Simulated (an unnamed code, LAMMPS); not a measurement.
# Ionic liquid ethylammonium Br- with Li salt at 300 K (174 atoms): cost and accuracy of settings, part 3 of 4

One fixed geometry of ionic liquid ethylammonium Br- with Li salt at 300 K (174 atoms) is solved on a ladder of settings. A setting counts as converged where the r.m.s. difference of forces stays under 1 % of the r.m.s. force.

unnamed code; Kohn-Sham DFT, PBE+D4, PAW (set soft_2), plane waves.

The cell: 28 C, 14 N, 112 H, 17 Br and 3 Li. The network of contacts between molecules at the start is that of the classical potential that made the cell. The density was typed from a rule of thumb and may lie off the real one at this temperature. The Brillouin zone is sampled at Γ only, in a cell whose shortest periodic width is 13 Å.

So far. Step 6 (Cutoff 600 eV): Forces differ from the reference by 5.8 meV/Å r.m.s., 0.70 % of their size, within a tolerance of 1 %; the energy by -2.8 meV/atom and the pressure by -0.027 GPa. It took 19 s and 9 cycles; the reference's time can't be set against it, since the two runs asked for unlike analyses. Step 7 (Charge -1 (smearing 0.025 eV, spin polarised)): Forces differ from the reference by 25 meV/Å r.m.s., 3.1 % of their size. It took 1.3 times the reference's time (shared host, so rough).

**8. Cutoff 250 eV**

The basis is cut, and this run measures the price in accuracy. It goes from 420 to 250 eV.

input.yaml

```yaml
crystal:
  lattice:
    - [12.73676, 0.0, 0.0]
    - [0.0, 12.73676, 0.0]
    - [0.0, 0.0, 12.73676]
  atoms:
    [... the 174 atom lines of step 3 ...]
kpoints:
  mp_grid: { grid: [1, 1, 1] }
hamiltonian:
  xc: pbe
  dispersion: d4
scf:
  occupations: { method: fixed }
output:
  forces: true
  stress: true
  populations: true
  dos:
    method: { smearing: { sigma: 0.08 } }
    de: 0.1
    projected: { site_lists: { Br: [Br], C: [C], H: [H], Li: [Li], "N": ["N"] } }
  eigenvalues: true
basis:
  ecutwfc: "250 eV"
```

Run with:

```console
$ dft run input.yaml --threads 8 --pin off --max-ram 15872MiB --backend cpu --events-out ev --progress --plain --runs-dir out
```

Numbers of over 12 decimals in the logs are rounded to 6 here.

What it wrote:

```text
Warning: basis.ecutwfc = 250 eV is below the records' recommended 420 eV, and the density's cutoff is lower with it unless basis.ecutrho_ratio is high enough to keep the records' density cutoff: compare with a run at a higher cutoff
[...]
Crystal: 174 atoms, lattice volume = 2066.222 Å³
Basis set: ecut = 250 eV, 18613 PW (Γ), exchange–correlation on 144×144×144 points (8 copies of the dense FFT grid, shifted against one another)
Bands: 385, of which v1, the nominal top of the filled ones, is band 211 counted from 1 (210 counted from 0)
Symmetry: 1 space group operations
[...]
k-points: 1
[...]
SCF iter   1: F=—  HF=-62130.478666 eV  |F-HF|=—  |Δ(HF+E_count)|=         —  Δρ=1.62e-2  dr2=2.22e0  ethr=1.77e-3  ⟨swp⟩=5.0  Hψ=1406  notcnv=0  defer=170
[...]
SCF iter   9: F=-62130.388500 eV  HF=-62130.388500 eV  |F-HF|=3.91e-9  |Δ(HF+E_count)|=   2.50e-7  Δρ=9.90e-7  dr2=2.52e-8  ethr=2.37e-11  ⟨swp⟩=19.0  Hψ=3101  notcnv=0
[...]
SCF 1 converged in 9 iterations: F = -62130.388500 eV  dr2 = 2.52e-8
[...]
SCF converged after 9 iterations
Free energy (F): -62130.388500 eV
[...]
Internal energy: -62130.388500 eV  (E = F + TS)
E sigma→0 (E₀):  -62130.388500 eV
Fermi energy:    0.020137 eV
[...]
--- Forces (eV/Å), atoms counted from 1 ---
  atom   1  C     -1.12678295    -1.79267522    -0.17875987
  atom   2  C     -2.81743749    -0.16694745    -1.10253218
  atom   3  N      1.65866168     0.16250780     1.94481080
  atom   4  H      1.01314178     0.97658663    -1.08920805
  atom   5  H      0.82438128     0.17444098    -0.16719456
  atom   6  H     -0.40934641     0.13826440     0.07175238
  atom   7  H      0.70723377     0.33147194     0.17821774
  atom   8  H      0.50329532     0.40769639     0.87642921
  atom   9  H     -0.57173102    -0.46866330    -0.52949528
  atom  10  H      0.20725531    -0.24440806     0.04724531
  atom  11  H      0.12692628     0.39006402     0.09257657
  atom  12  C      0.01633353     0.40347531    -0.28387827
  atom  13  C      0.30310267    -3.04538352    -2.13954531
  atom  14  N      0.47976505    -0.30784835     0.48760360
[...]
atom 173  Li    -0.31501936     0.27109870    -0.28984295
  atom 174  Li     0.02933127     0.26808734    -0.28608730
  max |Σ_I F_I| component: 8.55e-5 eV/Å
--- Stress (GPa, compression-positive) ---
        1.282803      -0.236861       0.390140
       -0.236862       1.371514      -0.026711
        0.390140      -0.026711       1.463268
  P = ⅓ Tr σ = 1.3725 GPa (13.725 kbar)
--- Band table (eV) ---
[...]
--- Löwdin populations: 174 sites ---
  site symbol       q [e]
     0      C      4.4745
     1      C      4.1514
     2      N      5.3361
[...]
173     Li      2.3684
  spilling = 0.011726 (of n_electrons = 422.000000)
```

Wall time 8 s (8 threads of AMD EPYC 9R14 (Zen 4), shared host); peak memory 1.5 GiB; 53 s of CPU time.

The program notes that the cutoff lies under the one recommended for these potentials.

Forces differ from the reference by 186 meV/Å r.m.s., 22 % of their size, far over a tolerance of 1 %; the energy by +235 meV/atom, the pressure by +0.90 GPa and the gap by -0.010 eV. The setting is coarser than the default on purpose.

**9. Norm-conserving potentials (1240 eV)**

Another set of potentials is tried, to see how much of the result hangs on them. Both sets freeze the same number of core electrons. Besides, the cutoff goes from 420 to 1240 eV.

This step: Kohn-Sham DFT, PBE+D4, norm-conserving pseudopotentials, plane waves (unnamed code).

input.yaml, the sections that differ from step 8:

```yaml
hamiltonian:
  xc: pbe
  dispersion: d4
  pseudopotentials: { kind: nc }
output:
  forces: true
  stress: true
  populations: intrinsic
  dos:
    method: { smearing: { sigma: 0.1 } }
    de: 0.1
    projected: { site_lists: { Br: [Br], C: [C], H: [H], Li: [Li], "N": ["N"] } }
  eigenvalues: true
# crystal, kpoints, scf: as in step 8
# basis: removed
```

What it wrote:

```text
[...]
Crystal: 174 atoms, lattice volume = 2066.222 Å³
Basis set: ecut = 1240 eV, 205021 PW (Γ), exchange–correlation on 300×300×300 points (8 copies of the dense FFT grid, shifted against one another)
Bands: 385, of which v1, the nominal top of the filled ones, is band 211 counted from 1 (210 counted from 0)
Symmetry: 1 space group operations
[...]
k-points: 1
[...]
SCF iter   1: F=—  HF=-20274.187105 eV  |F-HF|=—  |Δ(HF+E_count)|=         —  Δρ=9.48e-2  dr2=1.98e2  ethr=3.10e-3  ⟨swp⟩=5.0  Hψ=1583  notcnv=0  defer=169
[...]
SCF iter  10: F=—  HF=-20207.054397 eV  |F-HF|=—  |Δ(HF+E_count)|=   3.08e-6  Δρ=4.63e-6  dr2=4.14e-7  ethr=5.41e-10  ⟨swp⟩=3.0  Hψ=447  notcnv=0  defer=172
SCF iter  11: F=-20207.054398 eV  HF=-20207.054398 eV  |F-HF|=2.60e-8  |Δ(HF+E_count)|=   2.57e-7  Δρ=9.82e-7  dr2=1.91e-8  ethr=2.37e-11  ⟨swp⟩=25.0  Hψ=4088  notcnv=0
[...]
SCF 1 converged in 11 iterations: F = -20207.054398 eV  dr2 = 1.91e-8
SCF converged after 11 iterations
Free energy (F): -20207.054398 eV
[...]
Internal energy: -20207.054398 eV  (E = F + TS)
E sigma→0 (E₀):  -20207.054398 eV
Fermi energy:    0.020753 eV
[...]
Σ components = -20207.054398   (vs F -20207.054398, Δ=0.00e0)
--- Forces (eV/Å), atoms counted from 1 ---
  atom   1  C     -1.20069225    -1.80074847     0.20058053
  atom   2  C     -2.48198614    -0.61502206    -1.17842011
  atom   3  N      1.07899240     0.65286293     1.55264170
  atom   4  H      0.88414712     0.98600994    -1.04999210
[...]
atom 174  Li     0.02939562     0.26464084    -0.28099975
  max |Σ_I F_I| component: 5.03e-5 eV/Å
--- Stress (GPa, compression-positive) ---
        0.273606      -0.243320       0.285557
       -0.243320       0.478442       0.068719
        0.285557       0.068719       0.592620
  P = ⅓ Tr σ = 0.4482 GPa (4.482 kbar)
--- Band table (eV) ---
[...]
--- intrinsic populations: 174 sites ---
  site symbol       q [e]
     0      C      4.5141
     1      C      4.1924
     2      N      5.4152
[...]
173     Li      2.3445
  spilling = 0.000000 (of n_electrons = 422.000000)
```

Elapsed: 44 s, on 8 threads; peak memory 9.8 GiB.

Forces differ from the reference by 8.5 meV/Å r.m.s., 1.0 % of their size; the pressure by -0.027 GPa. It took 44 s and 11 cycles; the reference's time can't be set against it, since the two runs asked for unlike analyses.

**10. Dispersion D3(BJ)+ATM**

One dispersion term is swapped for another; the reference holds D4. Such a term doesn't depend on the density, so the levels stay.

This step: Kohn-Sham DFT, PBE+D3(BJ) with three-body term, PAW (set soft_2), plane waves (unnamed code).

input.yaml, as its differences from that of step 9:

```diff
@@ -11,4 +11,3 @@
   xc: pbe
-  dispersion: d4
-  pseudopotentials: { kind: nc }
+  dispersion: d3bjatm
 scf:
@@ -18,3 +17,3 @@
   stress: true
-  populations: intrinsic
+  populations: true
   dos:
```

What it wrote:

```text
[...]
Crystal: 174 atoms, lattice volume = 2066.222 Å³
Basis set: ecut = 420 eV, 40339 PW (Γ), exchange–correlation on 180×180×180 points (8 copies of the dense FFT grid, shifted against one another)
Bands: 385, of which v1, the nominal top of the filled ones, is band 211 counted from 1 (210 counted from 0)
Symmetry: 1 space group operations
[...]
k-points: 1
[...]
SCF iter   1: F=—  HF=-62172.552462 eV  |F-HF|=—  |Δ(HF+E_count)|=         —  Δρ=3.26e-3  dr2=4.40e-1  ethr=1.77e-3  ⟨swp⟩=5.0  Hψ=1406  notcnv=0  defer=170
[...]
SCF iter   8: F=—  HF=-62172.418510 eV  |F-HF|=—  |Δ(HF+E_count)|=   1.10e-6  Δρ=2.33e-6  dr2=1.28e-7  ethr=2.86e-10  ⟨swp⟩=3.0  Hψ=429  notcnv=0  defer=171
SCF iter   9: F=-62172.418510 eV  HF=-62172.418510 eV  |F-HF|=9.40e-9  |Δ(HF+E_count)|=   8.88e-8  Δρ=6.85e-7  dr2=1.10e-8  ethr=2.37e-11  ⟨swp⟩=19.0  Hψ=3132  notcnv=0
SCF 1 converged in 9 iterations: F = -62172.418510 eV  dr2 = 1.10e-8
[...]
SCF converged after 9 iterations
Free energy (F): -62172.418510 eV
[...]
Internal energy: -62172.418510 eV  (E = F + TS)
E sigma→0 (E₀):  -62172.418510 eV
Fermi energy:    0.017769 eV
[...]
Σ components = -62172.418510   (vs F -62172.418510, Δ=0.00e0)
--- Forces (eV/Å), atoms counted from 1 ---
  atom   1  C     -1.20727503    -1.79485052     0.20858099
  atom   2  C     -2.47875992    -0.62147348    -1.18283423
  atom   3  N      1.04219318     0.67741839     1.53374981
  atom   4  H      0.89856669     0.98557795    -1.04975610
[...]
atom 174  Li     0.00065135     0.25106879    -0.23157656
  max |Σ_I F_I| component: 6.41e-5 eV/Å
--- Stress (GPa, compression-positive) ---
        0.203119      -0.239887       0.291099
       -0.239888       0.412121       0.059939
        0.291099       0.059938       0.518144
  P = ⅓ Tr σ = 0.3778 GPa (3.778 kbar)
--- Band table (eV) ---
[...]
--- Löwdin populations: 174 sites ---
  site symbol       q [e]
     0      C      4.4708
     1      C      4.1542
     2      N      5.3216
[...]
173     Li      2.3678
  spilling = 0.011776 (of n_electrons = 422.000000)
```

Elapsed: 12 s, on 8 threads; peak memory 2.7 GiB; 82 s of CPU time.

Forces differ from the reference by 12 meV/Å r.m.s., 1.4 % of their size; the pressure by -0.098 GPa.

**11. Functional PBE0+D4**

PBE0 mixes in a quarter of exact exchange at all ranges. Besides, the parameters of the dispersion term change with the functional.

This step: Kohn-Sham DFT, PBE0+D4, PAW (set soft_2), plane waves (unnamed code).

input.yaml, as its differences from that of step 10:

```diff
@@ -10,4 +10,4 @@
 hamiltonian:
-  xc: pbe
-  dispersion: d3bjatm
+  xc: pbe0
+  dispersion: d4
 scf:
```

What it wrote:

```text
Warning: output.stress: scf.convergence.dr2_threshold = 1e-7 eV (the SCF's general default) is looser than the 1.6e-9 eV advised for a printed stress (1e-10 eV for each atom of the cell: 174, of which 16 are counted). What an SCF threshold leaves in a stress goes as its square root, and in the free energy as the threshold itself, and one threshold admits the most on a small cell: [...]
Warning: output.stress: scf.exx.energy_threshold = 1e-6 eV is looser than the 1.6e-7 eV advised for a stress under a hybrid functional (1e-8 eV for each atom of the cell: 174, of which 16 are counted). Every SCF of the exchange loop can meet its threshold on dr2 while the loop round them stops early: [...]
[...]
davidson cushion auto → on  (no smearing: the cushion is to keep the highest requested band from converging to the state above it; pin scf.eigensolver.cushion to override)
Crystal: 174 atoms, lattice volume = 2066.222 Å³
Basis set: ecut = 420 eV, 40339 PW (Γ), exchange–correlation on 180×180×180 points (8 copies of the dense FFT grid, shifted against one another)
Bands: 385, of which v1, the nominal top of the filled ones, is band 211 counted from 1 (210 counted from 0)
Symmetry: 1 space group operations
[...]
k-points: 1
[...]
SCF iter   1: F=—  HF=-62170.738291 eV  |F-HF|=—  |Δ(HF+E_count)|=         —  Δρ=3.23e-3  dr2=4.18e-1  ethr=1.77e-3  ⟨swp⟩=9.0  Hψ=2169  notcnv=0
[...]
iter 5 solved again at ethr=2.00e-8 eV; its pass at ethr=3.46e-7 eV (dr2=8.43e-5 eV) is discarded
SCF iter   5: F=-62170.614567 eV  HF=-62170.614489 eV  |F-HF|=7.76e-5  |Δ(HF+E_count)|=   4.12e-4  Δρ=8.02e-5  dr2=8.42e-5  ethr=2.00e-8  ⟨swp⟩=4.0  Hψ=1954  notcnv=0
SCF 1 stopped early in 5 iterations: F = -62170.614567 eV  dr2 = 8.42e-5
[...]
Exchange kernel: α = 0.2500, full range, Wigner–Seitz truncation, v(0) = 5559.8209 eV·Å³, q-mesh 1×1×1, nearest image of the exchange supercell L = 12.74 Å, pair-density grid 64×64×64, without the augmentation charges, whose exchange is taken in its separable form (sized by the pseudopotential files, 90×90×90 at the most)
Frozen-core exchange: fock
SCF iter   1: F=—  HF=-62209.959716 eV  |F-HF|=—  |Δ(HF+E_count)|=         —  Δρ=4.23e-3  dr2=2.26e-1  ethr=2.00e-7  ⟨swp⟩=11.0  Hψ=2559  notcnv=0
[...]
SCF iter   5: F=—  HF=-62210.002032 eV  |F-HF|=—  |Δ(HF+E_count)|=   1.41e-3  Δρ=8.54e-5  dr2=2.02e-4  ethr=1.06e-7  ⟨swp⟩=6.0  Hψ=1248  notcnv=0
SCF iter   6: F=-62210.001978 eV  HF=-62210.001980 eV  |F-HF|=2.20e-6  |Δ(HF+E_count)|=   5.20e-5  Δρ=2.42e-5  dr2=2.93e-5  ethr=4.23e-8  ⟨swp⟩=4.0  Hψ=1073  notcnv=0
SCF 2 stopped early in 6 iterations: F = -62210.001978 eV  dr2 = 2.93e-5
  Residual-converged pass: ⟨swp⟩=4.0  Hψ=970  notcnv=0  max |occ|·‖R‖ = 5.4e-6 eV (tolerance 6.7e-6 eV)  dr2=2.93e-5  dr2_onsite=3.72e-7  max |Δocc| = 0.0e0
[...]
hybrid outer 1: dexx = +1.266e-1 eV, tail = 9.14e-5 eV
[...]
Frozen-core exchange: fock
SCF iter   1: F=—  HF=-62210.003068 eV  |F-HF|=—  |Δ(HF+E_count)|=         —  Δρ=1.62e-5  dr2=5.09e-6  ethr=1.08e-7  ⟨swp⟩=7.0  Hψ=1072  notcnv=0
[...]
SCF iter   4: F=-62210.003069 eV  HF=-62210.003069 eV  |F-HF|=4.22e-10  |Δ(HF+E_count)|=   3.08e-8  Δρ=6.12e-7  dr2=6.91e-9  ethr=4.59e-11  ⟨swp⟩=4.0  Hψ=1046  notcnv=0
SCF 3 converged in 4 iterations: F = -62210.003069 eV  dr2 = 6.91e-9
[...]
hybrid outer 2: dexx = +1.614e-6 eV, tail = 2.36e-8 eV, Δε = 1.12e-3 eV (about 1.88e-5 eV left of the loop's levels), ΔF = 2.06e-3 eV/Å (tail 1.67e-4)
[...]
hybrid SCF converged: 2 outer / 10 inner (+5 warm-up), last move |dexx| = 1.61e-6 eV, tail = 2.36e-8 eV
[...]
Free energy (F): -62210.003069 eV
Frozen-core exchange: fock
[...]
Internal energy: -62210.003069 eV  (E = F + TS)
E sigma→0 (E₀):  -62210.003069 eV
Fermi energy:    -1.174577 eV
[...]
Σ components = -62210.003069   (vs F -62210.003069, Δ=0.00e0)
--- Forces (eV/Å), atoms counted from 1 ---
  atom   1  C     -1.20777949    -1.97076967     0.29430442
  atom   2  C     -2.51659537    -0.71692442    -1.20533988
  atom   3  N      1.14216624     0.61573718     1.70405538
  atom   4  H      0.67393200     1.04991717    -1.00013428
[...]
atom 174  Li     0.03277418     0.25491731    -0.26964800
  max |Σ_I F_I| component: 2.73e-4 eV/Å
--- Stress (GPa, compression-positive) ---
       -1.151551      -0.246563       0.310843
       -0.246564      -0.968566       0.080580
        0.310843       0.080580      -0.836302
  P = ⅓ Tr σ = -0.9855 GPa (-9.855 kbar)
--- Band table (eV) ---
[...]
--- Löwdin populations: 174 sites ---
  site symbol       q [e]
     0      C      4.4639
     1      C      4.1438
     2      N      5.3289
[...]
173     Li      2.3620
  spilling = 0.012093 (of n_electrons = 422.000000)
```

Elapsed: 2 min, on 8 threads; peak memory 6.1 GiB.

The program notes that the exchange threshold is loose for the stress and the SCF threshold is loose for the stress.

Forces differ from the reference by 162 meV/Å r.m.s., 20 % of their size; the pressure by -1.5 GPa and the gap by +1.9 eV. It took 2 min and 15 cycles; the reference's time can't be set against it, since the two runs asked for unlike analyses. The program warns that the dispersion model switches parameters near this geometry, so part of the change in forces and pressure may be an artefact.

**12. Another setting: hamiltonian.dispersion = "d3bj"**

Changed here: hamiltonian.dispersion = "d3bj".

This step: Kohn-Sham DFT, PBE+D3(BJ), PAW (set soft_2), plane waves (unnamed code).

input.yaml, as its differences from that of step 11:

```diff
@@ -10,4 +10,4 @@
 hamiltonian:
-  xc: pbe0
-  dispersion: d4
+  xc: pbe
+  dispersion: d3bj
 scf:
@@ -19,3 +19,3 @@
   dos:
-    method: { smearing: { sigma: 0.1 } }
+    method: { smearing: { sigma: 0.08 } }
     de: 0.1
```

What it wrote:

```text
[...]
Crystal: 174 atoms, lattice volume = 2066.222 Å³
Basis set: ecut = 420 eV, 40339 PW (Γ), exchange–correlation on 180×180×180 points (8 copies of the dense FFT grid, shifted against one another)
Bands: 385, of which v1, the nominal top of the filled ones, is band 211 counted from 1 (210 counted from 0)
Symmetry: 1 space group operations
[...]
k-points: 1
[...]
SCF iter   1: F=—  HF=-62172.979036 eV  |F-HF|=—  |Δ(HF+E_count)|=         —  Δρ=3.26e-3  dr2=4.40e-1  ethr=1.77e-3  ⟨swp⟩=5.0  Hψ=1406  notcnv=0  defer=170
[...]
SCF iter   8: F=—  HF=-62172.845084 eV  |F-HF|=—  |Δ(HF+E_count)|=   1.10e-6  Δρ=2.33e-6  dr2=1.28e-7  ethr=2.86e-10  ⟨swp⟩=3.0  Hψ=429  notcnv=0  defer=171
SCF iter   9: F=-62172.845084 eV  HF=-62172.845084 eV  |F-HF|=9.40e-9  |Δ(HF+E_count)|=   8.88e-8  Δρ=6.85e-7  dr2=1.10e-8  ethr=2.37e-11  ⟨swp⟩=19.0  Hψ=3132  notcnv=0
SCF 1 converged in 9 iterations: F = -62172.845084 eV  dr2 = 1.10e-8
[...]
SCF converged after 9 iterations
Free energy (F): -62172.845084 eV
[...]
Internal energy: -62172.845084 eV  (E = F + TS)
E sigma→0 (E₀):  -62172.845084 eV
Fermi energy:    0.017769 eV
[...]
Σ components = -62172.845084   (vs F -62172.845084, Δ=0.00e0)
--- Forces (eV/Å), atoms counted from 1 ---
  atom   1  C     -1.20737801    -1.79450830     0.20840111
  atom   2  C     -2.47847075    -0.62120367    -1.18307263
  atom   3  N      1.04216427     0.67800929     1.53411510
  atom   4  H      0.89846788     0.98561847    -1.05004340
[...]
atom 174  Li     0.00048452     0.25146742    -0.23176823
  max |Σ_I F_I| component: 6.41e-5 eV/Å
--- Stress (GPa, compression-positive) ---
        0.138939      -0.239655       0.291285
       -0.239655       0.348079       0.059323
        0.291285       0.059323       0.453472
  P = ⅓ Tr σ = 0.3135 GPa (3.135 kbar)
--- Band table (eV) ---
[...]
--- Löwdin populations: 174 sites ---
  site symbol       q [e]
     0      C      4.4708
     1      C      4.1542
     2      N      5.3216
[...]
173     Li      2.3678
  spilling = 0.011776 (of n_electrons = 422.000000)
```

Run time: 11 s. Hardware: 8 threads; peak memory 2.7 GiB; 79 s of CPU time.

Forces differ from the reference by 12 meV/Å r.m.s., 1.4 % of their size; the pressure by -0.16 GPa.

**13. All settings compared**

Each row is set against the plane-wave reference (Kohn-Sham DFT, PBE+D4, PAW (set soft_2), plane waves; r.m.s. force component 0.829 eV/Å). Energies are set beside the reference only for runs with its functional, potentials and electron count. The program adds a Pulay correction for the finite basis to its stress, so pressure follows the cutoff otherwise than in a code without one. Times are for 8 threads of AMD EPYC 9R14 (Zen 4), shared host. The reference's time includes grids, which some other runs skip.

```
                                          run  Δ force, r.m.s. (meV/Å)  share of r.m.s. force (%)  Δ energy (meV/atom)  Δ pressure (GPa)  Δ gap (eV)  cycles   time  host memory (GiB)
                                    reference                        -                          -                    -                 -           -       9   12 s                2.7
                         functional RPBE+D4 ‡                     76.3                       9.20                    -             0.222       0.172       9   12 s                2.7
                        support functions low                     7.12                      0.858                -3.39            -0.021     -4.0e-4      11   50 s                2.5
                                cutoff 600 eV                     5.83                      0.703                -2.78           -0.0267     -2.0e-4       9   19 s                4.3
charge -1 (smearing 0.025 eV, spin polarised)                     25.4                       3.06                    -                 -           -      12   16 s                4.1
                                cutoff 250 eV                      186                       22.4                  235             0.897     -0.0104       9    8 s                1.5
         norm-conserving potentials (1240 eV)                     8.52                       1.03                    -           -0.0273      0.0027      11   44 s                9.8
                        dispersion D3(BJ)+ATM                     11.9                       1.43                    -           -0.0977           0       9   12 s                2.7
                         functional PBE0+D4 ‡                      162                       19.6                    -             -1.46        1.91      15  2 min                6.1
              hamiltonian.dispersion = "d3bj"                     11.8                       1.43                    -            -0.162           0       9   11 s                2.7
```

‡ The program warns that the dispersion model switches parameters near this geometry, so part of these differences may be an artefact.

[end of part 3 of 4]

[Logs are printed without paths, hosts, clocks, repeated set-up lines and the standing remarks that a program may print on its own settings, such as how far it seeks lower states.]

[Hosts, paths, dates, database ids (printed as entryN), source tags and the programs' standing remarks are cut or masked in the printed files.]
